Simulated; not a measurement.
# The perfect SiC wire along [111], 12 atoms a period, H-terminated, part 3 of 4

What gap, if any, does the SiC wire along [111], 12 atoms a period, H-terminated have, and how does it change with the functional and under strain?

DFT PBE, plane waves, PAW; relaxation of a wire's period (the session's first sound run).

So far, band gap (eV): step 3 (the perfect wire, PBE) 5.02; step 4 (LDA PBE, k-mesh 1×1×8) 4.90; step 5 (PBEsol PBE, k-mesh 1×1×8) 4.96; step 6 (r2SCAN PBE, cutoff 500 eV, k-mesh 1×1×8) 5.59.

**8. Strain along the wire, period over the relaxed period 0.97**

This step: DFT PBE, plane waves, PAW; relaxation at a fixed period.

The period is set to 0.97 times the relaxed one and the atoms relax within it: strain changes bond lengths and angles, which shifts the bands against each other. Against the first PBE run of this kind, the mesh along the wire has 8 points against 11.

The cell differs from the one that the last finished run ended in (c 7.740 → 7.508 Å).

input.yaml reads:

```yaml
crystal:
  lattice:
    - [12.298, 0.0, 0.0]
    - [0.0, 12.818, 0.0]
    - [0.0, 0.0, 7.5078240088]
  atoms:
    - { symbol: Si, position: [0.370562235, 0.516812458, 0.003890583] }
    - { symbol: Si, position: [0.624831398, 0.513693086, 0.003388384] }
    - { symbol: C, position: [0.373583343, 0.504799077, 0.246764095] }
    - { symbol: C, position: [0.622514249, 0.516464407, 0.247498859] }
    - { symbol: H, position: [0.505022704, 0.332325214, 0.276171219] }
    - { symbol: H, position: [0.541272108, 0.717981711, 0.261857831] }
    - { symbol: H, position: [0.736081447, 0.702640495, 0.281452756] }
    - { symbol: H, position: [0.302252008, 0.459128353, 0.287957201] }
    - { symbol: H, position: [0.363778975, 0.583315127, 0.302590597] }
    - { symbol: H, position: [0.696487145, 0.475594208, 0.292225445] }
    - { symbol: Si, position: [0.5012545, 0.443651605, 0.336718735] }
    - { symbol: Si, position: [0.63123291, 0.653353763, 0.337218952] }
    - { symbol: C, position: [0.504921569, 0.444167167, 0.580832161] }
    - { symbol: C, position: [0.618838452, 0.656857076, 0.580085929] }
    - { symbol: H, position: [0.397422885, 0.633809919, 0.60949098] }
    - { symbol: H, position: [0.616090068, 0.256665171, 0.614913872] }
    - { symbol: H, position: [0.727436448, 0.41075668, 0.595180302] }
    - { symbol: H, position: [0.431025435, 0.403165647, 0.625553996] }
    - { symbol: H, position: [0.613248788, 0.738970729, 0.621221081] }
    - { symbol: H, position: [0.694617353, 0.625782637, 0.635955546] }
    - { symbol: Si, position: [0.499821256, 0.581349842, 0.670050108] }
    - { symbol: Si, position: [0.624068155, 0.368457573, 0.670589362] }
    - { symbol: C, position: [0.49845657, 0.578011661, 0.914162502] }
    - { symbol: C, position: [0.633462963, 0.377022541, 0.91344621] }
    - { symbol: H, position: [0.273592196, 0.579192822, 0.94808768] }
    - { symbol: H, position: [0.357220406, 0.409712332, 0.928626091] }
    - { symbol: H, position: [0.723413863, 0.572483519, 0.942820569] }
    - { symbol: H, position: [0.49835536, 0.659911256, 0.958889731] }
    - { symbol: H, position: [0.567510943, 0.329626632, 0.969349] }
    - { symbol: H, position: [0.710369848, 0.340605928, 0.954604337] }
kpoints:
  mp_grid: { grid: [1, 1, 8] }
  band_path: { path: ["Γ", Z], npoints: 50 }
scf:
  occupations: { method: fermi_dirac, width: 0.05 }
hamiltonian:
  xc: pbe
relax:
  max_steps: 40
  f_tol: 0.02
output:
  stress: true
```

On the command line:

```
$ dft run input.yaml --threads 4 --pin off --max-ram 16384MiB --backend cpu --events-out ev --progress --plain --runs-dir out
```

Numbers of over 12 decimals in the logs are rounded to 6 here.

The program printed:

```text
Warning: output.stress: scf.convergence.dr2_threshold = 1e-7 eV (the SCF's general default) is looser than the 3e-9 eV advised for a printed stress (1e-10 eV for each atom of the cell: 30). What an SCF threshold leaves in a stress goes as its square root, and in the free energy as the threshold itself, and one threshold admits the most on a small cell: [figures from the program's tests cut] Every solve of this run an [...]
[...]
Crystal: 30 atoms, lattice volume = 1183.502 Å³
Basis set: ecut = 420 eV, 23127 PW (Γ), exchange–correlation on 180×180×108 points (8 copies of the dense FFT grid, shifted against one another)
Bands: 63, of which v1, the nominal top of the filled ones, is band 33 counted from 1 (32 counted from 0)
Symmetry: 1 space group operations
[...]
k-points: 5 of 8 (time reversal used)
[...]
SCF iter   1: F=—  HF=-5609.535269 eV  |F-HF|=—  |Δ(HF+E_count)|=         —  Δρ=1.97e-3  dr2=5.48e-2  ethr=1.77e-3  ⟨swp⟩=8.0  Hψ=1935  notcnv=0  defer=51
[...]
SCF iter   6: F=-5609.544938 eV  HF=-5609.544938 eV  |F-HF|=4.54e-7  |Δ(HF+E_count)|=   2.78e-6  Δρ=5.87e-6  dr2=4.84e-7  ethr=7.72e-9  ⟨swp⟩=3.0  Hψ=936  notcnv=0
SCF 1 converged in 6 iterations: F = -5609.544938 eV  dr2 = 4.84e-7
[...]
relax step   1: F+E_penalty+E_count = -5609.54493828 eV  Δ(F+E_penalty+E_count) = +0.000e0 eV  max|allowed force component| = 6.676e-1 eV/Å  Δτ_max = 0.0000 Å  (6 SCF iters, dr2 threshold 1.00e-5 eV, accepted)
[...]
SCF iter   5: F=-5609.648611 eV  HF=-5609.648611 eV  |F-HF|=5.69e-7  |Δ(HF+E_count)|=   2.40e-5  Δρ=1.59e-5  dr2=3.41e-6  ethr=4.22e-8  ⟨swp⟩=5.0  Hψ=881  notcnv=0
SCF 2 converged in 5 iterations: F = -5609.648611 eV  dr2 = 3.41e-6
[...]
relax step   2: F+E_penalty+E_count = -5609.64861074 eV  Δ(F+E_penalty+E_count) = -1.037e-1 eV  max|allowed force component| = 3.831e-1 eV/Å  Δτ_max = 0.0470 Å  (5 SCF iters, dr2 threshold 2.79e-5 eV, accepted)
SCF iter   1: F=—  HF=-5609.692404 eV  |F-HF|=—  |Δ(HF+E_count)|=         —  Δρ=2.71e-3  dr2=6.08e-2  ethr=8.03e-4  ⟨swp⟩=4.0  Hψ=778  notcnv=0  defer=118
[...]
SCF iter   5: F=-5609.677908 eV  HF=-5609.677909 eV  |F-HF|=7.88e-7  |Δ(HF+E_count)|=   5.58e-6  Δρ=1.69e-5  dr2=3.48e-6  ethr=1.39e-8  ⟨swp⟩=5.0  Hψ=965  notcnv=0
SCF 3 converged in 5 iterations: F = -5609.677908 eV  dr2 = 3.48e-6
[...]
relax step   3: F+E_penalty+E_count = -5609.67790837 eV  Δ(F+E_penalty+E_count) = -2.930e-2 eV  max|allowed force component| = 7.859e-2 eV/Å  Δτ_max = 0.0357 Å  (5 SCF iters, dr2 threshold 9.17e-6 eV, accepted)
SCF iter   1: F=—  HF=-5609.679146 eV  |F-HF|=—  |Δ(HF+E_count)|=         —  Δρ=4.17e-4  dr2=1.25e-3  ethr=2.61e-5  ⟨swp⟩=2.6  Hψ=697  notcnv=0  defer=118
[...]
SCF iter   5: F=-5609.679019 eV  HF=-5609.679019 eV  |F-HF|=1.62e-8  |Δ(HF+E_count)|=   2.14e-7  Δρ=3.02e-6  dr2=9.23e-8  ethr=1.52e-10  ⟨swp⟩=4.0  Hψ=1063  notcnv=0
SCF 4 converged in 5 iterations: F = -5609.679019 eV  dr2 = 9.23e-8
[...]
relax step   4: F+E_penalty+E_count = -5609.67901931 eV  Δ(F+E_penalty+E_count) = -1.111e-3 eV  max|allowed force component| = 1.962e-2 eV/Å  Δτ_max = 0.0074 Å  (5 SCF iters, accepted)
[...]
the band table was solved once a step of the walk had ended and its energy, with any forces and stress, was formed, with the checks that follow a solve (2818 applications of the Hamiltonian). They found nothing against the state; the energy, forces and stress were not computed again (output.eigenvalues in the input reference)
[...]
SCF converged after 5 iterations
Free energy (F): -5609.679019 eV
[...]
Internal energy: -5609.679019 eV  (E = F + TS)
E sigma→0 (E₀):  -5609.679019 eV
Fermi energy:    -1.992496 eV
[...]
--- Forces (eV/Å), atoms counted from 1 ---
  atom   1  Si     0.00445588     0.00160515    -0.00245323
  atom   2  Si    -0.00083647    -0.00603336    -0.00297332
  atom   3  C     -0.00789123    -0.00111814     0.01942120
  atom   4  C      0.00678332     0.00329631    -0.00251690
  atom   5  H     -0.00018210     0.00187494     0.00189184
  atom   6  H      0.00405273     0.00122294     0.00154706
  atom   7  H     -0.00115076    -0.00150130     0.00336392
  atom   8  H      0.00334074     0.00122656    -0.00793737
  atom   9  H     -0.00069507    -0.00709048    -0.00862929
  atom  10  H     -0.00365510     0.00257125    -0.00183598
  atom  11  Si    -0.00477826     0.00361584    -0.00298108
  atom  12  Si    -0.00082907    -0.00462157    -0.00247496
  atom  13  C     -0.00051994    -0.00750207    -0.00242953
  atom  14  C      0.00293534     0.00741721     0.01962035
  atom  15  H      0.00170152    -0.00075665     0.00192392
  atom  16  H     -0.00078666     0.00175971     0.00340344
  atom  17  H     -0.00099001    -0.00412432     0.00155707
  atom  18  H      0.00407824     0.00187660    -0.00184073
  atom  19  H     -0.00058473    -0.00353644    -0.00792807
  atom  20  H     -0.00581803     0.00418167    -0.00863633
  atom  21  Si     0.00557605     0.00232640    -0.00292923
  atom  22  Si    -0.00356189     0.00298625    -0.00245300
  atom  23  C     -0.00626143     0.00430820    -0.00245256
  atom  24  C      0.00491005    -0.00624054     0.01949819
  atom  25  H      0.00190883    -0.00022925     0.00334578
  atom  26  H     -0.00303075     0.00290343     0.00158071
  atom  27  H     -0.00154043    -0.00108538     0.00188271
  atom  28  H     -0.00042235    -0.00459778    -0.00188092
  atom  29  H      0.00655581     0.00297726    -0.00864533
  atom  30  H     -0.00277676     0.00228444    -0.00794742
  max |Σ_I F_I| component: 9.09e-5 eV/Å
--- Stress (GPa, compression-positive) ---
       -0.002464      -0.000032       0.000054
       -0.000032      -0.004489       0.000091
        0.000053       0.000091       0.776210
  P = ⅓ Tr σ = 0.2564 GPa (2.564 kbar)
--- Band table (eV; the first three rows and the last of 5) ---
  k-point 0: bands = [... 29 lower, -5.4397, -4.9789, -4.9773, -4.4649, 0.4808, 0.9267, 0.9948, 1.1970, ... 26 higher]
  k-point 1: bands = [... 29 lower, -5.2688, -4.9889, -4.9722, -4.5038, 0.5191, 0.9496, 1.0163, 1.2318, ... 26 higher]
  k-point 2: bands = [... 29 lower, -5.1284, -5.0021, -4.9764, -4.6189, 0.6243, 0.9987, 1.0677, 1.3229, ... 26 higher]
  k-point 4: bands = [... 29 lower, -5.0788, -5.0357, -5.0346, -5.0013, 0.9129, 0.9221, 1.1286, 1.4447, ... 26 higher]
--- Relaxed structure (4 steps of the walk, 4 accepted, 0 SCFs on fresh bases) ---
  F+E_penalty+E_count = -5609.67901931 eV   max|allowed force component| = 1.962e-2 eV/Å
  atoms:
    - { symbol: Si, position: [0.367745, 0.517097, 0.00100058] }
    - { symbol: Si, position: [0.625397, 0.512449, 0.00176288] }
    - { symbol: C, position: [0.370151, 0.503972, 0.249668] }
    - { symbol: C, position: [0.622499, 0.517354, 0.250481] }
    - { symbol: H, position: [0.504224, 0.333424, 0.268030] }
    - { symbol: H, position: [0.543627, 0.720112, 0.254504] }
    - { symbol: H, position: [0.738295, 0.702358, 0.273536] }
    - { symbol: H, position: [0.300718, 0.456421, 0.294348] }
    - { symbol: H, position: [0.360085, 0.581785, 0.309599] }
    - { symbol: H, position: [0.695074, 0.476002, 0.300863] }
    - { symbol: Si, position: [0.499851, 0.443808, 0.335094] }
    - { symbol: Si, position: [0.632903, 0.655555, 0.334330] }
    - { symbol: C, position: [0.505730, 0.443738, 0.583814] }
    - { symbol: C, position: [0.619808, 0.660128, 0.582989] }
    - { symbol: H, position: [0.398816, 0.633929, 0.601349] }
    - { symbol: H, position: [0.614713, 0.254961, 0.607019] }
    - { symbol: H, position: [0.728173, 0.407719, 0.587818] }
    - { symbol: H, position: [0.432095, 0.404143, 0.634187] }
    - { symbol: H, position: [0.611571, 0.741606, 0.627599] }
    - { symbol: H, position: [0.695083, 0.629626, 0.642968] }
    - { symbol: Si, position: [0.500665, 0.582443, 0.668425] }
    - { symbol: Si, position: [0.625210, 0.365966, 0.667706] }
    - { symbol: C, position: [0.497665, 0.577554, 0.917144] }
    - { symbol: C, position: [0.635928, 0.374583, 0.916353] }
    - { symbol: H, position: [0.272740, 0.581166, 0.940161] }
    - { symbol: H, position: [0.354125, 0.410598, 0.921279] }
    - { symbol: H, position: [0.722826, 0.571269, 0.934674] }
    - { symbol: H, position: [0.498696, 0.658533, 0.967529] }
    - { symbol: H, position: [0.570746, 0.327324, 0.976377] }
    - { symbol: H, position: [0.713586, 0.340687, 0.960985] }
```

Elapsed: 1.8 min, on 4 threads of Arm Neoverse V2, shared host; peak memory 3.3 GiB; 7.3 min of CPU time.

The steps of the relaxation:

| step | energy less that of the first step (eV) | largest force component (eV/Å) |
| --- | --- | --- |
| 1 | 0.0000 | 0.6676 |
| 2 | -0.1037 | 0.3831 |
| 3 | -0.1330 | 0.0786 |
| 4 | -0.1341 | 0.0196 |

The atoms that moved most (Å):

| atom | dx | dy | dz | length |
| --- | --- | --- | --- | --- |
| H29 | 0.040 | -0.030 | 0.053 | 0.072 |
| H20 | 0.006 | 0.049 | 0.053 | 0.072 |
| H9 | -0.045 | -0.020 | 0.053 | 0.072 |
| H17 | 0.009 | -0.039 | -0.055 | 0.068 |
| H6 | 0.029 | 0.027 | -0.055 | 0.068 |
| H26 | -0.038 | 0.011 | -0.055 | 0.068 |
| H28 | 0.004 | -0.018 | 0.065 | 0.067 |
| H10 | -0.017 | 0.005 | 0.065 | 0.067 |

The relaxed structure:

```xyz
30
Lattice="12.2980 0.0000 0.0000 0.0000 12.8180 0.0000 0.0000 0.0000 7.5078" Properties=species:S:1:pos:R:3
Si    4.5225    6.6281    0.0075
Si    7.6911    6.5686    0.0132
C     4.5521    6.4599    1.8745
C     7.6555    6.6314    1.8806
H     6.2009    4.2738    2.0123
H     6.6855    9.2304    1.9108
H     9.0795    9.0028    2.0537
H     3.6982    5.8504    2.2099
H     4.4283    7.4573    2.3244
H     8.5480    6.1014    2.2588
Si    6.1472    5.6887    2.5158
Si    7.7834    8.4029    2.5101
C     6.2195    5.6878    4.3832
C     7.6224    8.4615    4.3770
H     4.9046    8.1257    4.5148
H     7.5597    3.2681    4.5574
H     8.9551    5.2261    4.4132
H     5.3139    5.1803    4.7614
H     7.5211    9.5059    4.7119
H     8.5481    8.0705    4.8273
Si    6.1572    7.4658    5.0184
Si    7.6888    4.6910    5.0130
C     6.1203    7.4031    6.8858
C     7.8206    4.8014    6.8798
H     3.3542    7.4494    7.0586
H     4.3550    5.2630    6.9168
H     8.8893    7.3225    7.0174
H     6.1330    8.4411    7.2640
H     7.0190    4.1956    7.3305
H     8.7757    4.3669    7.2149
```

This step gave:

| Quantity | Value |
| --- | --- |
| band gap | 4.946 eV |

The electronic bands at the labelled points (eV, zero at the Fermi level):

| point | band 30 | band 31 | band 32 | band 33 | band 34 | band 35 | band 36 | band 37 |
| --- | --- | --- | --- | --- | --- | --- | --- | --- |
| Γ | -3.45 | -2.99 | -2.98 | -2.47 | 2.47 | 2.92 | 2.99 | 3.19 |
| halfway | -3.14 | -3.01 | -2.98 | -2.63 | 2.62 | 2.99 | 3.06 | 3.32 |
| Z | -3.09 | -3.04 | -3.04 | -3.01 | 2.91 | 2.91 | 3.12 | 3.44 |

The gap is 4.95 eV, against 5.02 eV under PBE at the relaxed period.

**9. Strain along the wire, period over the relaxed period 1.03**

The period is set to 1.03 times the relaxed one and the atoms relax within it: strain changes bond lengths and angles, which shifts the bands against each other. Against the first PBE run of this kind, the mesh along the wire has 8 points against 11.

The cell differs from the one that the last finished run ended in (c 7.508 → 7.972 Å).

input.yaml: that of step 8 with these lines changed.

```diff
@@ -4,3 +4,3 @@
     - [0.0, 12.818, 0.0]
-    - [0.0, 0.0, 7.5078240088]
+    - [0.0, 0.0, 7.9722254938]
   atoms:
```

The program printed:

```text
[...]
Crystal: 30 atoms, lattice volume = 1256.708 Å³
Basis set: ecut = 420 eV, 24637 PW (Γ), exchange–correlation on 180×180×108 points (8 copies of the dense FFT grid, shifted against one another)
Bands: 63, of which v1, the nominal top of the filled ones, is band 33 counted from 1 (32 counted from 0)
Symmetry: 1 space group operations
[...]
- { symbol: Si, position: [0.623039, 0.370655, 0.673177] }
    - { symbol: C, position: [0.499090, 0.578131, 0.911450] }
    - { symbol: C, position: [0.631439, 0.379258, 0.910589] }
[...]
- { symbol: H, position: [0.723983, 0.573287, 0.950467] }
    - { symbol: H, position: [0.497955, 0.660793, 0.951148] }
    - { symbol: H, position: [0.565008, 0.331556, 0.962794] }
    - { symbol: H, position: [0.707774, 0.340751, 0.948154] }
[key lines of the parts left out:]
SCF converged after 5 iterations
Free energy (F): -5609.691541 eV
Fermi energy:    -2.150494 eV
P = ⅓ Tr σ = -0.2314 GPa (-2.314 kbar)
```

It took 2 min on 4 threads; peak memory 3.5 GiB; 7.7 min of CPU time.

Step by step:

| step | energy less that of the first step (eV) | largest force component (eV/Å) |
| --- | --- | --- |
| 1 | 0.0000 | 0.4422 |
| 2 | -0.0900 | 0.2599 |
| 3 | -0.1080 | 0.0457 |
| 4 | -0.1088 | 0.0118 |

The atoms that moved most (Å):

| atom | dx | dy | dz | length |
| --- | --- | --- | --- | --- |
| H25 | 0.011 | -0.019 | 0.063 | 0.067 |
| H7 | -0.022 | 0.000 | 0.063 | 0.067 |
| H16 | 0.011 | 0.019 | 0.063 | 0.067 |
| H20 | -0.006 | -0.039 | -0.052 | 0.066 |
| H29 | -0.031 | 0.025 | -0.052 | 0.065 |
| H9 | 0.037 | 0.014 | -0.052 | 0.065 |
| H10 | 0.012 | -0.001 | -0.062 | 0.063 |
| H28 | -0.005 | 0.011 | -0.062 | 0.063 |

Final coordinates:

```xyz
30
Lattice="12.2980 0.0000 0.0000 0.0000 12.8180 0.0000 0.0000 0.0000 7.9722" Properties=species:S:1:pos:R:3
Si    4.5879    6.6214    0.0517
Si    7.6768    6.5968    0.0378
C     4.6316    6.4778    1.9445
C     7.6531    6.6125    1.9515
H     6.2161    4.2485    2.2626
H     6.6345    9.1838    2.1419
H     9.0307    9.0068    2.3069
H     3.7346    5.9119    2.2443
H     4.5106    7.4912    2.3601
H     8.5776    6.0948    2.2679
Si    6.1787    5.6869    2.6952
Si    7.7448    8.3496    2.7091
C     6.2043    5.6993    4.6089
C     7.5982    8.3837    4.6019
H     4.8751    8.1252    4.9199
H     7.5878    3.3086    4.9652
H     8.9403    5.2939    4.7992
H     5.2934    5.1579    4.9253
H     7.5563    9.4435    4.9012
H     8.5364    7.9821    5.0178
Si    6.1398    7.4392    5.3526
Si    7.6621    4.7511    5.3667
C     6.1378    7.4105    7.2663
C     7.7654    4.8613    7.2594
H     3.3752    7.4052    7.6215
H     4.4209    5.2423    7.4574
H     8.9035    7.3484    7.5773
H     6.1238    8.4700    7.5828
H     6.9485    4.2499    7.6756
H     8.7042    4.3677    7.5589
```

Numbers from this step:

```
band gap : 5.098 eV
```

The gap is 5.10 eV, against 5.02 eV under PBE at the relaxed period.

(Part 3 of 4 ends here.)

[Logs are printed without paths, hosts, clocks, repeated set-up lines and the standing remarks that a program may print on its own settings, such as how far it seeks lower states.]

[Hosts, paths, dates, database ids (printed as entryN), source tags and the programs' standing remarks are cut or masked in the printed files.]
